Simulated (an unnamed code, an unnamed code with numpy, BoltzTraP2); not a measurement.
# Carriers in AsN (invented, wurtzite type), part 2 of 2

Aim: where do the bands of AsN (invented, wurtzite type) have their extrema, how heavy are electrons and holes, and what Seebeck coefficient follows?

unnamed code; DFT PBEsol, scalar-relativistic, plane waves, PAW.

So far. Step 6 (Bands over the whole zone): The path shows an indirect gap of 0.41 eV (valence top between M and K, conduction bottom between K and Γ). The least direct gap is 1.56 eV. Step 9 (Effective masses): The refined gap is 0.384 eV, 65 meV under the value on the ground-state mesh, which misses an extremum.

## Step 10: Transport from the interpolated bands

Boltzmann transport with one relaxation time: doping only moves the chemical potential, and τ drops out of the Seebeck and Hall coefficients.

This step: DFT PBEsol, scalar-relativistic, plane waves, PAW (unnamed code with numpy post-processing).

This step gave:

```yaml
hole_density_of_states_mass_at_300_k: 2.5 m_e, all valleys
electron_density_of_states_mass_at_300_k: 4.29 m_e, all valleys; rough where light
gap_used: 0.3838 eV
```

Rigid bands, constant relaxation time; rows that the mesh does not resolve are left out; y agrees with x. Transport, by row, the first 40 of 48 rows:

| T (K) | doping (cm^-3, + holes) | mu - E_VBM (eV) | S x (uV/K) | S z (uV/K) | sigma/tau x (1/(Ω m s)) | sigma/tau z (1/(Ω m s)) | kappa_e/tau x (W/(m K s)) | kappa_e/tau z (W/(m K s)) | S² sigma/tau x (W/(m K² s)) | S² sigma/tau z (W/(m K² s)) | R_H, B along z (cm³/C) | Lorenz number (1e-8 V²/K²) | conductivity mass (m_e) | minority/majority carriers | mean S with tau ~ 1/DOS (uV/K) |
| --- | --- | --- | --- | --- | --- | --- | --- | --- | --- | --- | --- | --- | --- | --- | --- |
| 300 | -1.00e21 | 0.4647 | -93.4 | -93.4 | 1.94e19 | 1.81e19 | 1.16e14 | 1.03e14 | 1.70e11 | 1.58e11 | -0.00312 | 1.97 | 1.48 | 1.50e-9 | -87.6 |
| 300 | -3.00e20 | 0.4035 | -182 | -188.5 | 6.22e18 | 5.56e18 | 3.19e13 | 2.75e13 | 2.06e11 | 1.98e11 | -0.0118 | 1.69 | 1.41 | 5.50e-8 | -167.7 |
| 300 | -1.00e20 | 0.3671 | -271.6 | -280.6 | 2.13e18 | 1.86e18 | 1.04e13 | 8.85e12 | 1.57e11 | 1.46e11 | -0.0385 | 1.61 | 1.38 | 6.80e-7 | -250.6 |
| 300 | -3.00e19 | 0.3331 | -373.4 | -383.3 | 6.46e17 | 5.58e17 | 3.10e12 | 2.63e12 | 9.01e10 | 8.19e10 | -0.132 | 1.59 | 1.37 | 8.40e-6 | -349.3 |
| 300 | -1.00e19 | 0.3039 | -467.2 | -477.5 | 2.16e17 | 1.86e17 | 1.07e12 | 8.85e11 | 4.72e10 | 4.24e10 | -0.401 | 1.63 | 1.37 | 7.80e-5 | -441.7 |
| 300 | -3.00e18 | 0.2725 | -566.6 | -579.7 | 6.52e16 | 5.58e16 | 4.53e11 | 3.05e11 | 2.09e10 | 1.88e10 | -1.32 | 2.17 | 1.36 | 8.70e-4 | -537.5 |
| 300 | -1.00e18 | 0.2442 | -626.7 | -661.9 | 2.23e16 | 1.89e16 | 5.27e11 | 2.16e11 | 8.77e9 | 8.27e9 | -3.57 | 6.67 | 1.34 | 0.0078 | -570.5 |
| 300 | -1.00e17 | 0.1953 | 23.5 | -398.7 | 6.69e15 | 3.81e15 | 1.44e12 | 6.52e11 | 3680000 | 6.05e8 | 11.9 | 68.6 | - | 0.34 | 263 |
| 300 | 1.00e17 | 0.1675 | 585.4 | 342.7 | 1.11e16 | 3.84e15 | 9.06e11 | 6.48e11 | 3.79e9 | 4.51e8 | 18.8 | 31.6 | - | 0.34 | 619.2 |
| 300 | 1.00e18 | 0.1185 | 588.7 | 593.8 | 6.60e16 | 1.92e16 | 4.65e11 | 2.35e11 | 2.29e10 | 6.78e9 | 3.63 | 2.57 | 0.563 | 0.0077 | 543.5 |
| 300 | 3.00e18 | 0.0901 | 498.6 | 511.3 | 1.96e17 | 5.69e16 | 1.01e12 | 3.68e11 | 4.88e10 | 1.49e10 | 1.22 | 1.77 | 0.565 | 8.70e-4 | 451.6 |
| 300 | 1.00e19 | 0.0583 | 395.9 | 409.6 | 6.52e17 | 1.90e17 | 3.21e12 | 1.10e12 | 1.02e11 | 3.18e10 | 0.365 | 1.68 | 0.566 | 7.60e-5 | 349 |
| 300 | 3.00e19 | 0.028 | 302.8 | 316.8 | 1.94e18 | 5.68e17 | 9.63e12 | 3.31e12 | 1.78e11 | 5.70e10 | 0.119 | 1.69 | 0.569 | 7.80e-6 | 256.9 |
| 300 | 1.00e20 | -0.0097 | 204.4 | 219.1 | 6.33e18 | 1.89e18 | 3.23e13 | 1.13e13 | 2.65e11 | 9.06e10 | 0.0332 | 1.74 | 0.581 | 5.50e-7 | 161.7 |
| 300 | 3.00e20 | -0.0554 | 123.1 | 141 | 1.77e19 | 5.56e18 | 9.59e13 | 3.54e13 | 2.68e11 | 1.10e11 | 0.00832 | 1.85 | 0.62 | 3.10e-8 | 90.6 |
| 300 | 1.00e21 | -0.1406 | 51.1 | 77.8 | 4.70e19 | 1.87e19 | 3.06e14 | 1.27e14 | 1.23e11 | 1.13e11 | 0.00122 | 2.18 | 0.75 | 3.50e-10 | 48.3 |
| 600 | -1.00e21 | 0.4487 | -155.6 | -147.4 | 1.94e19 | 1.74e19 | 2.27e14 | 1.73e14 | 4.69e11 | 3.77e11 | -0.00353 | 1.86 | 1.51 | 4.70e-5 | -144.1 |
| 600 | -3.00e20 | 0.3603 | -249.7 | -247.5 | 5.95e18 | 5.34e18 | 7.17e13 | 5.15e13 | 3.71e11 | 3.27e11 | -0.0116 | 1.88 | 1.47 | 8.70e-4 | -235.2 |
| 600 | -1.00e20 | 0.2969 | -319.7 | -332.2 | 2.06e18 | 1.82e18 | 5.14e13 | 2.71e13 | 2.11e11 | 2.01e11 | -0.0317 | 3.64 | 1.43 | 0.0088 | -292.8 |
| 600 | -3.00e19 | 0.2366 | -242 | -350 | 8.16e17 | 6.42e17 | 8.84e13 | 3.85e13 | 4.78e10 | 7.86e10 | -0.0308 | 15.8 | - | 0.087 | -154.7 |
| 600 | -1.00e19 | 0.1985 | 16.3 | -204.2 | 6.47e17 | 3.98e17 | 1.08e14 | 5.70e13 | 1.72e8 | 1.66e10 | 0.0776 | 26.9 | - | 0.37 | 117.8 |
| 600 | -3.00e18 | 0.1808 | 154.1 | -70.8 | 6.87e17 | 3.61e17 | 1.03e14 | 6.22e13 | 1.63e10 | 1.81e9 | 0.13 | 25.7 | - | 0.74 | 227.6 |
| 600 | -1.00e18 | 0.1754 | 189.9 | -26.3 | 7.15e17 | 3.58e17 | 9.91e13 | 6.27e13 | 2.58e10 | 2.47e8 | 0.14 | 24.3 | - | 0.9 | 252.8 |
| 600 | -1.00e17 | 0.173 | 204.9 | -6 | 7.29e17 | 3.58e17 | 9.74e13 | 6.27e13 | 3.06e10 | 12700000 | 0.143 | 23.6 | - | 0.99 | 262.9 |
| 600 | 1.00e17 | 0.1725 | 208.2 | -1.5 | 7.33e17 | 3.58e17 | 9.70e13 | 6.27e13 | 3.18e10 | 754000 | 0.143 | 23.4 | - | 0.99 | 265.1 |
| 600 | 1.00e18 | 0.1701 | 222.2 | 18.8 | 7.49e17 | 3.59e17 | 9.51e13 | 6.25e13 | 3.70e10 | 1.27e8 | 0.146 | 22.7 | - | 0.9 | 274.2 |
| 600 | 3.00e18 | 0.1647 | 250.4 | 62.8 | 7.92e17 | 3.64e17 | 9.08e13 | 6.18e13 | 4.96e10 | 1.43e9 | 0.149 | 20.8 | - | 0.74 | 291.8 |
| 600 | 1.00e19 | 0.1469 | 315.3 | 191.1 | 9.95e17 | 4.07e17 | 7.55e13 | 5.61e13 | 9.89e10 | 1.49e10 | 0.14 | 14.4 | - | 0.37 | 326.5 |
| 600 | 3.00e19 | 0.1083 | 344.2 | 323.1 | 1.86e18 | 6.72e17 | 5.28e13 | 3.83e13 | 2.20e11 | 7.02e10 | 0.0857 | 5.47 | - | 0.086 | 322.7 |
| 600 | 1.00e20 | 0.0458 | 277.3 | 298.8 | 5.47e18 | 1.93e18 | 6.58e13 | 3.19e13 | 4.20e11 | 1.72e11 | 0.0291 | 2.12 | 0.663 | 0.0083 | 247 |
| 600 | 3.00e20 | -0.0236 | 191.7 | 217.9 | 1.55e19 | 5.72e18 | 1.70e14 | 6.87e13 | 5.71e11 | 2.71e11 | 0.00943 | 1.85 | 0.69 | 7.30e-4 | 166.2 |
| 600 | 1.00e21 | -0.1312 | 109.2 | 129 | 4.57e19 | 1.97e19 | 6.02e14 | 2.34e14 | 5.45e11 | 3.27e11 | 0.00383 | 2.15 | 0.761 | 2.70e-5 | 95.1 |
| 900 | -1.00e21 | 0.4206 | -195 | -178.7 | 1.99e19 | 1.67e19 | 4.27e14 | 2.65e14 | 7.57e11 | 5.34e11 | -0.00372 | 2.2 | 1.5 | 0.0022 | -172.3 |
| 900 | -3.00e20 | 0.3055 | -235 | -252.1 | 6.62e18 | 5.45e18 | 3.89e14 | 1.86e14 | 3.65e11 | 3.46e11 | -0.00813 | 5.73 | - | 0.031 | -193.4 |
| 900 | -1.00e20 | 0.2293 | -92.9 | -202.9 | 3.77e18 | 2.64e18 | 5.77e14 | 2.84e14 | 3.25e10 | 1.09e11 | 0.00508 | 15.7 | - | 0.2 | -18.6 |
| 900 | -3.00e19 | 0.1864 | 75.2 | -70.6 | 3.66e18 | 2.11e18 | 5.94e14 | 3.43e14 | 2.07e10 | 1.05e10 | 0.0247 | 18 | - | 0.59 | 132.6 |
| 900 | -1.00e19 | 0.1725 | 125.7 | -14.7 | 3.84e18 | 2.07e18 | 5.71e14 | 3.49e14 | 6.06e10 | 4.49e8 | 0.0293 | 17 | - | 0.84 | 170.7 |
| 900 | -3.00e18 | 0.1676 | 141.9 | 5.5 | 3.93e18 | 2.07e18 | 5.61e14 | 3.49e14 | 7.91e10 | 62700000 | 0.0304 | 16.5 | - | 0.95 | 182.3 |
| 900 | -1.00e18 | 0.1662 | 146.4 | 11.3 | 3.95e18 | 2.07e18 | 5.57e14 | 3.49e14 | 8.47e10 | 2.64e8 | 0.0307 | 16.3 | - | 0.98 | 185.4 |
| 900 | -1.00e17 | 0.1655 | 148.4 | 13.9 | 3.97e18 | 2.07e18 | 5.56e14 | 3.49e14 | 8.73e10 | 3.99e8 | 0.0308 | 16.2 | - | 1 | 186.7 |

Mean of the diagonal. The Seebeck coefficient by p-type doping:

| p-type doping (cm^-3) | 300 K (μV/K) | 600 K (μV/K) | 900 K (μV/K) |
| --- | --- | --- | --- |
| 1.0e17 | 504 | 138 | 104 |
| 1.0e18 | 590 | 154 | 106 |
| 3.0e18 | 503 | 188 | 111 |
| 1.0e19 | 400 | 274 | 127 |
| 3.0e19 | 308 | 337 | 168 |
| 1.0e20 | 209 | 284 | 240 |
| 3.0e20 | 129 | 200 | 234 |
| 1.0e21 | 60 | 116 | 157 |

Table of density of states by energy, zero at the valence-band maximum; read off at these points:

```csv
energy (eV),density of states (states/eV/cell)
-1.50,1.92
-1.48,2.08
-1.40,1.77
-1.30,1.63
-1.20,1.69
-1.10,1.43
-1.00,1.51
-0.90,1.30
-0.80,1.34
-0.70,1.16
-0.60,1.04
-0.50,0.969
-0.40,0.854
-0.30,0.681
-0.20,0.593
-0.10,0.554
0.00,0.06
0.10,0
0.20,0
0.30,0
0.40,0.432
0.50,0.921
0.60,0.948
0.70,1.01
0.80,1.36
0.90,1.39
1.00,1.62
1.10,1.64
1.20,1.68
1.30,1.86
1.40,1.89
1.50,2.43
1.60,3.38
1.70,3.41
1.80,3.99
```

The hot, lightly doped rows show conduction by both carriers. Its onset is set by the gap, which a semilocal level does not get right.

Settings: bands on 18×18×12 points, 1664 star functions (5 a point), sums on 105×105×72; no shift of the gap.

The thermal density-of-states mass of electrons, 4.3 mₑ, differs from 3.8 mₑ from the curvature and the valley count: higher valleys or non-parabolic bands add states within kT.

## Step 11: The same bands in BoltzTraP2

A public code on the same bands checks the own sums.

This step: DFT PBEsol, scalar-relativistic, plane waves, PAW; rigid bands, constant relaxation time (BoltzTraP2 26.3.1).

The run is started by

```console
$ btp2 -vv -n 2 interpolate -m 5 -e -0.1 -E 0.1 boltztrap.boltztrap
$ btp2 -vv -n 2 integrate interpolation.bt2 250:800:250
```

Elapsed: 7 s, on 2 threads of Arm Neoverse V1, shared host; peak memory 0.45 GiB.

Resolved: 1.6 or more steps of the interpolation mesh to the thermal or Fermi wavevector, and some 400 points in the thermal shell; interpolated between the rows of .condtens and .halltens to the stated doping; y agrees with x. Transport, by row:

| T (K) | doping (cm^-3, + holes) | mu - E_VBM (eV) | S x (uV/K) | S z (uV/K) | sigma/tau x (1/(Ω m s)) | sigma/tau z (1/(Ω m s)) | kappa_e/tau x (W/(m K s)) | kappa_e/tau z (W/(m K s)) | R_H xyz, B along z (cm³/C) | resolved by the mesh |
| --- | --- | --- | --- | --- | --- | --- | --- | --- | --- | --- |
| 250 | -1.00e21 | 0.466 | -81.1 | -81.2 | 1.96e19 | 1.82e19 | 9.87e13 | 8.97e13 | -0.00308 | yes |
| 250 | -3.00e20 | 0.4085 | -164.8 | -171.7 | 6.27e18 | 5.62e18 | 2.76e13 | 2.39e13 | -0.012 | no |
| 250 | -1.00e20 | 0.3764 | -252.8 | -263.4 | 2.17e18 | 1.88e18 | 8.95e12 | 7.55e12 | -0.0398 | yes |
| 250 | -3.00e19 | 0.3475 | -353.8 | -366 | 6.59e17 | 5.60e17 | 2.67e12 | 2.23e12 | -0.138 | yes |
| 250 | -1.00e19 | 0.3229 | -447.6 | -460.3 | 2.21e17 | 1.86e17 | 8.90e11 | 7.40e11 | -0.419 | yes |
| 250 | -1.00e18 | 0.2729 | -644.1 | -658 | 2.21e16 | 1.86e16 | 1.04e11 | 7.81e10 | -4.2 | yes |
| 250 | 1.00e18 | 0.0932 | 571.7 | 582 | 6.68e16 | 1.89e16 | 2.94e11 | 9.47e10 | 4.01 | no |
| 250 | 1.00e19 | 0.0426 | 374.6 | 385.4 | 6.66e17 | 1.89e17 | 2.90e12 | 9.08e11 | 0.399 | no |
| 250 | 3.00e19 | 0.0167 | 282.7 | 293.2 | 1.99e18 | 5.68e17 | 8.73e12 | 2.74e12 | 0.131 | no |
| 250 | 1.00e20 | -0.0167 | 187.7 | 196.9 | 6.49e18 | 1.90e18 | 2.87e13 | 9.43e12 | 0.036 | no |
| 250 | 3.00e20 | -0.0591 | 106.3 | 121.2 | 1.84e19 | 5.56e18 | 8.46e13 | 3.03e13 | 0.00863 | no |
| 250 | 1.00e21 | -0.1412 | 42.5 | 65.7 | 4.86e19 | 1.88e19 | 2.49e14 | 1.05e14 | 6.40e-4 | no |
| 500 | -1.00e21 | 0.4554 | -137.5 | -132.7 | 1.93e19 | 1.76e19 | 1.86e14 | 1.51e14 | -0.00341 | yes |
| 500 | -3.00e20 | 0.3764 | -232.6 | -232.3 | 5.97e18 | 5.41e18 | 5.24e13 | 4.21e13 | -0.0116 | yes |
| 500 | -1.00e20 | 0.3219 | -321.2 | -324.8 | 2.02e18 | 1.82e18 | 2.14e13 | 1.51e13 | -0.035 | yes |
| 500 | -3.00e19 | 0.2681 | -382.1 | -411.6 | 6.41e17 | 5.61e17 | 2.09e13 | 9.62e12 | -0.0983 | yes |
| 500 | -1.00e19 | 0.2243 | -246.1 | -398.1 | 2.96e17 | 2.26e17 | 3.68e13 | 1.54e13 | -0.0488 | yes |
| 500 | -1.00e18 | 0.1812 | 188.8 | -80.5 | 2.68e17 | 1.35e17 | 4.02e13 | 2.40e13 | 0.364 | no |
| 500 | 1.00e18 | 0.1667 | 302.9 | 83.7 | 3.16e17 | 1.37e17 | 3.47e13 | 2.37e13 | 0.407 | no |
| 500 | 1.00e19 | 0.126 | 404.6 | 361.1 | 6.71e17 | 2.32e17 | 2.04e13 | 1.54e13 | 0.249 | yes |
| 500 | 3.00e19 | 0.0815 | 354.8 | 369.3 | 1.76e18 | 5.80e17 | 1.95e13 | 1.08e13 | 0.0976 | yes |
| 500 | 1.00e20 | 0.0252 | 259.6 | 284 | 5.66e18 | 1.88e18 | 4.72e13 | 1.97e13 | 0.0285 | yes |
| 500 | 3.00e20 | -0.036 | 171.7 | 198.5 | 1.61e19 | 5.63e18 | 1.40e14 | 5.62e13 | 0.00839 | yes |
| 500 | 1.00e21 | -0.1354 | 90.2 | 113.7 | 4.60e19 | 1.94e19 | 4.98e14 | 1.99e14 | 0.00297 | yes |
| 750 | -1.00e21 | 0.4358 | -178.4 | -165 | 1.95e19 | 1.70e19 | 3.03e14 | 2.09e14 | -0.00368 | yes |
| 750 | -3.00e20 | 0.3333 | -259.2 | -259.4 | 6.06e18 | 5.30e18 | 1.53e14 | 8.55e13 | -0.011 | yes |
| 750 | -1.00e20 | 0.2595 | -233.1 | -295.3 | 2.47e18 | 2.00e18 | 2.21e14 | 9.99e13 | -0.0142 | yes |
| 750 | -3.00e19 | 0.2036 | -4.5 | -173.7 | 1.77e18 | 1.13e18 | 2.91e14 | 1.54e14 | 0.0266 | yes |
| 750 | -1.00e19 | 0.1821 | 110.5 | -67.2 | 1.84e18 | 1.02e18 | 2.81e14 | 1.68e14 | 0.0472 | no |
| 750 | -1.00e18 | 0.1701 | 165.2 | -0.8 | 1.96e18 | 1.01e18 | 2.67e14 | 1.70e14 | 0.0542 | no |
| 750 | 1.00e18 | 0.1677 | 175 | 12.6 | 2.00e18 | 1.01e18 | 2.63e14 | 1.70e14 | 0.0551 | no |
| 750 | 1.00e19 | 0.1557 | 218.2 | 78 | 2.19e18 | 1.04e18 | 2.44e14 | 1.66e14 | 0.0575 | no |
| 750 | 3.00e19 | 0.1339 | 268.3 | 177.3 | 2.73e18 | 1.17e18 | 2.07e14 | 1.50e14 | 0.054 | yes |
| 750 | 1.00e20 | 0.0765 | 282.7 | 278.7 | 5.62e18 | 2.16e18 | 1.54e14 | 9.94e13 | 0.0302 | yes |
| 750 | 3.00e20 | -0.0026 | 216.4 | 236.4 | 1.51e19 | 5.86e18 | 2.36e14 | 1.03e14 | 0.0116 | yes |
| 750 | 1.00e21 | -0.1225 | 133.3 | 146.9 | 4.58e19 | 1.99e19 | 7.51e14 | 2.85e14 | 0.00489 | yes |

## Step 12: Summary of results

| Item | Value |
| --- | --- |
| gap | 0.384 eV, indirect |
| valence-band maximum | k = (0.24, 0.38, 0) |
| conduction-band minimum | k = (0.11, 0.11, 0) |
| electron masses (mₑ) | 0.958, 1.07, 1.52 |
| electron valleys | 6 |
| hole masses (mₑ) | 0.333, 0.612, 1.47 |
| hole valleys | 6 |
| Seebeck coefficient at 300 K, n-type 1e19 cm⁻³ (x, y, z) | -467, -467, -478 µV/K |
| Seebeck coefficient at 300 K, p-type 1e19 cm⁻³ (x, y, z) | 396, 396, 410 µV/K |

In words: AsN (invented, wurtzite type) has an indirect gap of 0.38 eV at this level, from k = (0.24, 0.38, 0) to k = (0.11, 0.11, 0), with conductivity masses of 1.1 mₑ (from the curvature) for electrons and 0.56 mₑ for holes. The conduction valley is anisotropic: its heaviest mass is 1.6 times its lightest. At 1e20 cm⁻³ and 300 K the power factor over τ is larger for holes, by a factor of 1.3; equal relaxation times are assumed, which favours heavy bands. At low doping and high temperature, carriers excited across this gap cut the Seebeck coefficient and raise the Lorenz number. Semilocal functionals usually give gaps that are too small, and light masses that are too light along with them. Spin–orbit coupling is left out, which can shift and split bands of the heavier elements. The structure was built on a prototype and is not known to exist; its stability against other structures was not tested. The strained cells run in the unnamed code gave a negative elastic constant or turned metallic, so no strain derivatives are taken from them. A zone-centre mode is imaginary: this structure is unstable and would distort. An elastic constant combination is negative: this structure is mechanically unstable. Heavy hole masses rest on level differences of a few meV, which the changing plane-wave count disturbs at this cutoff; they can be off by a quarter.

[Launcher and loader lines and one remark on files are left out of these logs.]

[Logs are printed without paths, hosts, clocks, repeated set-up lines and the standing remarks that a program may print on its own settings, such as how far it seeks lower states.]

[Hosts, paths, dates, database ids (printed as entryN), source tags and the programs' standing remarks are cut or masked in the printed files.]
